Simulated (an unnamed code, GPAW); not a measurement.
# B/Na(110): work function by functional and basis, part 2 of 3

How far do functional and basis move the work function of B/Na(110)?

GPAW 26.7.0 and the unnamed code; unnamed-code plane waves; slab in vacuum with a dipole correction, relaxation; PAW set soft_1 (the session's first sound run).

So far, upper work function (eV): step 2 (relaxing the atoms) 2.69.

## Step 3: Plane waves, PBE

With the geometry fixed, the planar mean of the potential gives the vacuum level on each side.

This step: GPAW, PAW setups; slab in vacuum (GPAW 26.7.0).

run.py reads:

```python
import json
import numpy as np
from ase import Atoms
from gpaw import GPAW, PW

slab = Atoms(
    ['Na', 'Na', 'Na', 'Na', 'Na', 'Na', 'Na', 'Na', 'Na', 'Na', 'Na', 'Na', 'Na', 'Na', 'Na', 'Na', 'B', 'B'],
    positions=[
        [0.00000, 0.00000, 8.00000],
        [2.99106, 0.00000, 10.99106],
        [0.08227, -0.00000, 13.91484],
        [1.65788, -0.00000, 16.79139],
        [2.99106, 2.11500, 8.00000],
        [5.98212, 2.11500, 10.99106],
        [3.27163, 2.11500, 14.26011],
        [4.67355, 2.11500, 17.30922],
        [2.99106, -2.11500, 8.00000],
        [5.98212, -2.11500, 10.99106],
        [3.27163, -2.11500, 14.26011],
        [4.67355, -2.11500, 17.30922],
        [5.98212, 0.00000, 8.00000],
        [8.97319, 0.00000, 10.99106],
        [6.06439, 0.00000, 13.91484],
        [7.64000, 0.00000, 16.79139],
        [4.17477, -0.00000, 15.76301],
        [10.15689, -0.00000, 15.76301]],
    cell=[[5.98212, -4.23, 0.0], [5.98212, 4.23, 0.0], [0.0, 0.0, 26.42686]],
    pbc=[True, True, False])

slab.calc = GPAW(mode=PW(500), xc='PBE', kpts={'size': (5, 5, 1), 'gamma': True},
                 occupations={'name': 'fermi-dirac', 'width': 0.1}, nbands='200%',
                 convergence={'density': 1e-05}, maxiter=200,
                 poissonsolver={'dipolelayer': 'xy'},
                 symmetry={'tolerance': 1e-3}, txt='slab.txt')
result = {}
energy = slab.get_potential_energy()
fermi = slab.calc.get_fermi_level()
v = slab.calc.get_electrostatic_potential().mean((0, 1)) - fermi
n = slab.calc.get_pseudo_density().mean((0, 1))
L = slab.cell[2, 2]
z = np.arange(len(v)) * L / len(v)
low, high = slab.positions[:, 2].min(), slab.positions[:, 2].max()
below, above = np.interp([low - 5.8, high + 5.8], z, v)
slopes = [np.interp(x, z, np.gradient(v, z)) for x in (low - 5.8, high + 5.8)]
eps = np.array([[slab.calc.get_eigenvalues(k, s) for k in range(len(slab.calc.get_ibz_k_points()))]
                for s in range(slab.calc.get_number_of_spins())]) - fermi
top, bottom = eps[eps < 0].max(), eps[eps > 0].min()
dipole = slab.get_dipole_moment()[2]
print(f'energy {energy:.4f} eV, Fermi level {fermi:.4f} eV, dipole {dipole:.5f} e A')
print(f'potential 5.8 A off the faces, from the Fermi level: lower {below:.4f} eV, upper {above:.4f} eV')
print(f'slope of the potential there: lower {slopes[0]:.5f}, upper {slopes[1]:.5f} eV/A')
print(f'nearest levels on the mesh: {top:.4f} and {bottom:.4f} eV')
print('magnetic moment', round(slab.get_magnetic_moment(), 3))
result.update(energy=energy, fermi=fermi, dipole=dipole, below=below, above=above, slopes=slopes, edges=[top, bottom],
              z=z.tolist(), v=v.tolist(), n=n.tolist(), positions=slab.positions.tolist(),
              forces=slab.get_forces(apply_constraint=False).tolist(), moments=slab.get_magnetic_moments().tolist())
json.dump(result, open('result.json', 'w'))
```

Command:

```console
> OMP_NUM_THREADS=1 OPENBLAS_NUM_THREADS=1 python run.py
```

The log of the run:

```text
energy -26.9512 eV, Fermi level -1.3295 eV, dipole 0.05761 e A
potential 5.8 A off the faces, from the Fermi level: lower 2.8908 eV, upper 2.6836 eV
slope of the potential there: lower -0.00065, upper 0.00041 eV/A
nearest levels on the mesh: -0.0002 and 0.0479 eV
magnetic moment 0.0
```

Numbers from this step:

| Property | Result |
| --- | --- |
| dipole along the normal | 0.05761 e·Å |
| levels nearest the Fermi level on the mesh | -2.36e-4, 0.04789 eV from the Fermi level |
| upper work function | 2.684 eV |
| lower work function | 2.891 eV |

The electrostatic potential energy of an electron (without an applied field's), less the Fermi level, planar mean oscillates, so the rows of the table below give means over windows of 1 Å about each position, cut where the curve ends. Its maxima inside the range that stand out by 2 % of the span (Å: eV): 9.5: 1.83, 12.6: 1.85, 15.1: 1.10, 16.2: -0.381. Its minima: 8.0: -3.50, 10.9: -3.40, 14.1: -2.50, 15.8: -1.58, 17.1: -2.02.

Electrostatic potential energy of an electron (without an applied field's), less the Fermi level, planar mean against z; means over each step:

z (Å), electrostatic potential energy of an electron (without an applied field's), less the Fermi level, planar mean (eV) and a bar from the least value:
```
        0       2.85 ##############################
        1       2.89 ##############################
        2       2.89 ##############################
        3       2.89 ##############################
        4       2.88 ##############################
        5       2.81 ##############################
        6       2.43 ###########################
        7       0.67 ##################
        8      -2.61 
        9       0.92 ###################
       10       0.86 ###################
       11      -2.51 #
       12       0.89 ###################
       13       1.14 ####################
       14      -1.80 ####
       15       0.46 #################
       16      -0.87 #########
       17      -1.60 #####
       18       0.61 ##################
       19       2.25 ###########################
       20       2.60 ############################
       21       2.67 #############################
       22       2.68 #############################
       23       2.68 #############################
       24       2.68 #############################
       25       2.68 #############################
       26       2.70 #############################
```

The pseudo valence density, planar mean oscillates, so the rows of the table below give means over windows of 3.02 Å about each position, cut where the curve ends. Its maxima inside the range that stand out by 2 % of the span (Å: e/Å³): 7.9: 0.664, 10.9: 0.678, 14.2: 0.561, 17.0: 0.464. Its minima: 9.6: 0.0294, 12.6: 0.0257, 15.1: 0.0857.

Table of pseudo valence density, planar mean by z; means over each step:

```tsv
z (Å)	pseudo valence density, planar mean (e/Å³)
1.51	5.9e-6
4.53	0.00137
7.55	0.177
10.57	0.183
13.59	0.188
16.61	0.217
19.63	0.00464
22.65	3.0e-5
```

Force by atom:

```tsv
atom	x (eV/Å)	y (eV/Å)	z (eV/Å)	size
Na1	0.0039	0.0000	0.0199	0.0203
Na2	-0.0025	0.0000	0.0535	0.0535
Na3	-0.0070	0.0000	-0.0027	0.0075
Na4	-0.0026	0.0000	0.0019	0.0032
Na5	-0.0039	0.0000	0.0175	0.0180
Na6	0.0111	0.0000	-0.0808	0.0816
Na7	0.0048	0.0000	-0.0058	0.0076
Na8	-0.0013	0.0000	-0.0090	0.0091
Na9	-0.0039	0.0000	0.0175	0.0180
Na10	0.0111	0.0000	-0.0808	0.0816
Na11	0.0048	0.0000	-0.0058	0.0076
Na12	-0.0013	0.0000	-0.0090	0.0091
Na13	0.0039	0.0000	0.0199	0.0203
Na14	-0.0025	0.0000	0.0535	0.0535
Na15	-0.0070	0.0000	-0.0027	0.0075
Na16	-0.0026	0.0000	0.0019	0.0032
B17	-0.0026	0.0000	0.0057	0.0063
B18	-0.0026	0.0000	0.0057	0.0063
```

The potential is flat to 6.5e-4 eV/Å where it is read, so the vacuum is wide enough. The geometry is the other program's minimum; here the largest force on a free atom is 0.0091 eV/Å.

## Step 4: OptPBE vdW: xc = "optPBE-vdW"

The same geometry under optPBE-vdW, to see how far the functional moves the levels against the vacuum (the van der Waals functionals take revPBE setups).

Changes to run.py since step 3:

```diff
@@ -29,3 +29,3 @@
 
-slab.calc = GPAW(mode=PW(500), xc='PBE', kpts={'size': (5, 5, 1), 'gamma': True},
+slab.calc = GPAW(mode=PW(500), xc='optPBE-vdW', kpts={'size': (5, 5, 1), 'gamma': True},
                  occupations={'name': 'fermi-dirac', 'width': 0.1}, nbands='200%',
```

The log of the run:

```text
energy -108.0533 eV, Fermi level -1.3884 eV, dipole 0.04632 e A
potential 5.8 A off the faces, from the Fermi level: lower 2.9971 eV, upper 2.8304 eV
slope of the potential there: lower -0.00134, upper 0.00079 eV/A
nearest levels on the mesh: -0.0074 and 0.0505 eV
magnetic moment 0.0
```

This step gave:

| Property | Result |
| --- | --- |
| dipole along the normal | 0.04632 e·Å |
| levels nearest the Fermi level on the mesh | -0.007412, 0.05053 eV from the Fermi level |
| upper work function | 2.830 eV |
| lower work function | 2.997 eV |

The electrostatic potential energy of an electron (without an applied field's), less the Fermi level, planar mean oscillates, so the rows of the table below give means over windows of 1 Å about each position, cut where the curve ends. Its maxima inside the range that stand out by 2 % of the span (Å: eV): 9.4: 1.79, 12.6: 1.86, 15.1: 1.06, 16.2: -0.406. Its minima: 8.0: -3.49, 10.9: -3.39, 14.1: -2.52, 15.8: -1.60, 17.1: -2.03.

Table of electrostatic potential energy of an electron (without an applied field's), less the Fermi level, planar mean by z; means over each step:

```tsv
z (Å)	electrostatic potential energy of an electron (without an applied field's), less the Fermi level, planar mean (eV)
0	2.97
1	3.00
2	3.00
3	2.99
4	2.98
5	2.89
6	2.48
7	0.691
8	-2.60
9	0.885
10	0.826
11	-2.50
12	0.896
13	1.13
14	-1.82
15	0.424
16	-0.892
17	-1.61
18	0.636
19	2.33
20	2.72
21	2.81
22	2.83
23	2.83
24	2.83
25	2.83
26	2.84
```

The pseudo valence density, planar mean oscillates, so the rows of the table below give means over windows of 3.02 Å about each position, cut where the curve ends. Its maxima inside the range that stand out by 2 % of the span (Å: e/Å³): 7.9: 0.665, 10.9: 0.679, 14.2: 0.561, 17.0: 0.464. Its minima: 9.6: 0.0291, 12.6: 0.0258, 15.1: 0.0855.

Pseudo valence density, planar mean against z; means over each step:

```tsv
z (Å)	pseudo valence density, planar mean (e/Å³)
1.51	1.1e-5
4.53	0.00143
7.55	0.177
10.57	0.183
13.59	0.188
16.61	0.217
19.63	0.00473
22.65	4.7e-5
```

Force by atom:

```tsv
atom	x (eV/Å)	y (eV/Å)	z (eV/Å)	size
Na1	0.0035	0.0000	0.0048	0.0060
Na2	-0.0034	0.0000	0.0663	0.0664
Na3	0.0312	0.0000	-0.0479	0.0572
Na4	-0.0383	0.0000	0.0350	0.0518
Na5	-0.0035	0.0000	0.0040	0.0053
Na6	0.0121	0.0000	-0.0635	0.0646
Na7	-0.0247	0.0000	-0.0595	0.0644
Na8	0.0202	-0.0001	0.0622	0.0654
Na9	-0.0035	0.0000	0.0040	0.0053
Na10	0.0121	0.0000	-0.0635	0.0646
Na11	-0.0247	0.0000	-0.0595	0.0644
Na12	0.0202	0.0001	0.0622	0.0654
Na13	0.0035	0.0000	0.0048	0.0060
Na14	-0.0035	0.0000	0.0663	0.0664
Na15	0.0312	0.0000	-0.0479	0.0571
Na16	-0.0383	0.0000	0.0350	0.0519
B17	0.0030	0.0000	-0.0013	0.0033
B18	0.0030	0.0000	-0.0013	0.0033
```

The upper face's work function is 2.830 eV, against 2.684 eV in the first plane-wave PBE run at this geometry.

## Step 5: Self-consistent run: xc = "LDA"

The same geometry under LDA, to see how far the functional moves the levels against the vacuum.

Changes to run.py since step 4:

```diff
@@ -29,3 +29,3 @@
 
-slab.calc = GPAW(mode=PW(500), xc='optPBE-vdW', kpts={'size': (5, 5, 1), 'gamma': True},
+slab.calc = GPAW(mode=PW(500), xc='LDA', kpts={'size': (5, 5, 1), 'gamma': True},
                  occupations={'name': 'fermi-dirac', 'width': 0.1}, nbands='200%',
```

The log of the run:

```text
energy -30.0695 eV, Fermi level -1.4803 eV, dipole 0.05322 e A
potential 5.8 A off the faces, from the Fermi level: lower 3.0070 eV, upper 2.8156 eV
slope of the potential there: lower -0.00055, upper 0.00034 eV/A
nearest levels on the mesh: -0.0123 and 0.0006 eV
magnetic moment 0.0
```

Numbers from this step:

```
dipole along the normal                    : 0.05322 e·Å
levels nearest the Fermi level on the mesh : -0.01232, 6.23e-4 eV from the Fermi level
upper work function                        : 2.816 eV
lower work function                        : 3.007 eV
```

The electrostatic potential energy of an electron (without an applied field's), less the Fermi level, planar mean oscillates, so the rows of the table below give means over windows of 1 Å about each position, cut where the curve ends. Its maxima inside the range that stand out by 2 % of the span (Å: eV): 9.5: 2.00, 12.6: 2.03, 15.1: 1.30, 16.2: -0.184. Its minima: 8.0: -3.34, 10.9: -3.23, 14.1: -2.30, 15.8: -1.38, 17.1: -1.83.

The electrostatic potential energy of an electron (without an applied field's), less the Fermi level, planar mean by z; means over each step:

```tsv
z (Å)	electrostatic potential energy of an electron (without an applied field's), less the Fermi level, planar mean (eV)
0	2.97
1	3.01
2	3.01
3	3.01
4	3.00
5	2.93
6	2.55
7	0.822
8	-2.44
9	1.09
10	1.03
11	-2.34
12	1.06
13	1.32
14	-1.60
15	0.664
16	-0.671
17	-1.41
18	0.780
19	2.39
20	2.74
21	2.80
22	2.81
23	2.82
24	2.82
25	2.82
26	2.83
```

The upper face's work function is 2.816 eV, against 2.684 eV in the first plane-wave PBE run at this geometry.

## Step 6: Self-consistent run: xc = "vdW-DF2"

The same geometry under vdW-DF2, to see how far the functional moves the levels against the vacuum (the van der Waals functionals take revPBE setups).

Changes to run.py since step 5:

```diff
@@ -29,3 +29,3 @@
 
-slab.calc = GPAW(mode=PW(500), xc='LDA', kpts={'size': (5, 5, 1), 'gamma': True},
+slab.calc = GPAW(mode=PW(500), xc='vdW-DF2', kpts={'size': (5, 5, 1), 'gamma': True},
                  occupations={'name': 'fermi-dirac', 'width': 0.1}, nbands='200%',
```

The log of the run:

```text
energy -331.4666 eV, Fermi level -1.4920 eV, dipole 0.03969 e A
potential 5.8 A off the faces, from the Fermi level: lower 3.1003 eV, upper 2.9567 eV
slope of the potential there: lower -0.00151, upper 0.00137 eV/A
nearest levels on the mesh: -0.0173 and 0.0592 eV
magnetic moment 0.0
```

Numbers from this step:

```yaml
dipole_along_the_normal: 0.03969 e·Å
levels_nearest_the_fermi_level_on_the_mesh: -0.01729, 0.05921 eV from the Fermi level
upper_work_function: 2.957 eV
lower_work_function: 3.100 eV
```

The electrostatic potential energy of an electron (without an applied field's), less the Fermi level, planar mean oscillates, so the rows of the table below give means over windows of 1 Å about each position, cut where the curve ends. Its maxima inside the range that stand out by 2 % of the span (Å: eV): 9.4: 1.86, 12.6: 1.92, 15.1: 1.10, 16.2: -0.337. Its minima: 8.0: -3.33, 10.9: -3.28, 14.1: -2.49, 15.8: -1.54, 17.1: -1.95.

The electrostatic potential energy of an electron (without an applied field's), less the Fermi level, planar mean by z; means over each step:

z (Å), electrostatic potential energy of an electron (without an applied field's), less the Fermi level, planar mean (eV) and a bar from the least value:
```
        0       3.07 ##############################
        1       3.10 ##############################
        2       3.10 ##############################
        3       3.10 ##############################
        4       3.08 ##############################
        5       3.00 #############################
        6       2.59 ###########################
        7       0.85 ##################
        8      -2.44 
        9       0.98 ###################
       10       0.91 ##################
       11      -2.39 
       12       0.98 ###################
       13       1.18 ####################
       14      -1.79 ####
       15       0.46 ################
       16      -0.83 #########
       17      -1.53 #####
       18       0.74 #################
       19       2.45 ##########################
       20       2.85 #############################
       21       2.94 #############################
       22       2.95 #############################
       23       2.96 #############################
       24       2.96 #############################
       25       2.96 #############################
       26       2.97 #############################
```

The upper face's work function is 2.957 eV, against 2.684 eV in the first plane-wave PBE run at this geometry.

## Step 7: Real-space grid: mode = "fd"

A real-space grid is a second complete basis, so it checks the plane-wave result.

Changes to run.py since step 6:

```diff
@@ -3,3 +3,3 @@
 from ase import Atoms
-from gpaw import GPAW, PW
+from gpaw import GPAW
 
@@ -29,3 +29,3 @@
 
-slab.calc = GPAW(mode=PW(500), xc='vdW-DF2', kpts={'size': (5, 5, 1), 'gamma': True},
+slab.calc = GPAW(mode='fd', h=0.18, xc='PBE', kpts={'size': (5, 5, 1), 'gamma': True},
                  occupations={'name': 'fermi-dirac', 'width': 0.1}, nbands='200%',
```

The log of the run:

```text
energy -27.0261 eV, Fermi level -2.7876 eV, dipole 0.05761 e A
potential 5.8 A off the faces, from the Fermi level: lower 2.8903 eV, upper 2.6844 eV
slope of the potential there: lower -0.00058, upper 0.00040 eV/A
nearest levels on the mesh: -0.0003 and 0.0483 eV
magnetic moment 0.0
```

Numbers from this step:

```yaml
dipole_along_the_normal: 0.05761 e·Å
levels_nearest_the_fermi_level_on_the_mesh: -2.87e-4, 0.04827 eV from the Fermi level
upper_work_function: 2.684 eV
lower_work_function: 2.890 eV
```

The electrostatic potential energy of an electron (without an applied field's), less the Fermi level, planar mean oscillates, so the rows of the table below give means over windows of 1 Å about each position, cut where the curve ends. Its maxima inside the range that stand out by 2 % of the span (Å: eV): 9.5: 1.84, 12.5: 1.85, 15.1: 1.10, 16.2: -0.373. Its minima: 7.9: -3.49, 11.0: -3.42, 14.0: -2.49, 15.8: -1.59, 17.1: -2.02.

Table of electrostatic potential energy of an electron (without an applied field's), less the Fermi level, planar mean by z; means over each step:

z (Å), electrostatic potential energy of an electron (without an applied field's), less the Fermi level, planar mean (eV) and a bar from the least value:
```
        0       2.88 ##############################
        1       2.89 ##############################
        2       2.89 ##############################
        3       2.89 ##############################
        4       2.88 ##############################
        5       2.81 ##############################
        6       2.43 ###########################
        7       0.68 ##################
        8      -2.61 
        9       0.91 ###################
       10       0.86 ###################
       11      -2.51 #
       12       0.89 ###################
       13       1.14 ####################
       14      -1.80 ####
       15       0.46 #################
       16      -0.87 ##########
       17      -1.61 #####
       18       0.62 ##################
       19       2.25 ###########################
       20       2.61 ############################
       21       2.67 #############################
       22       2.68 #############################
       23       2.68 #############################
       24       2.68 #############################
       25       2.68 #############################
       26       2.68 #############################
```

The upper face's work function is 2.684 eV, against 2.684 eV in the first plane-wave PBE run at this geometry.

## Step 8: Result by level

The runs compared:

```tsv
no.	run	upper work function (eV)	lower work function (eV)
1	pw	2.684	2.891
2	optPBE vdW	2.830	2.997
3	LDA	2.816	3.007
4	vdW DF2	2.957	3.100
5	fd	2.684	2.890
```

(Continued in part 3 of 3.)

[Logs are printed without paths, hosts, clocks, repeated set-up lines and the standing remarks that a program may print on its own settings, such as how far it seeks lower states.]

[Hosts, paths, dates, database ids (printed as entryN), source tags and the programs' standing remarks are cut or masked in the printed files.]
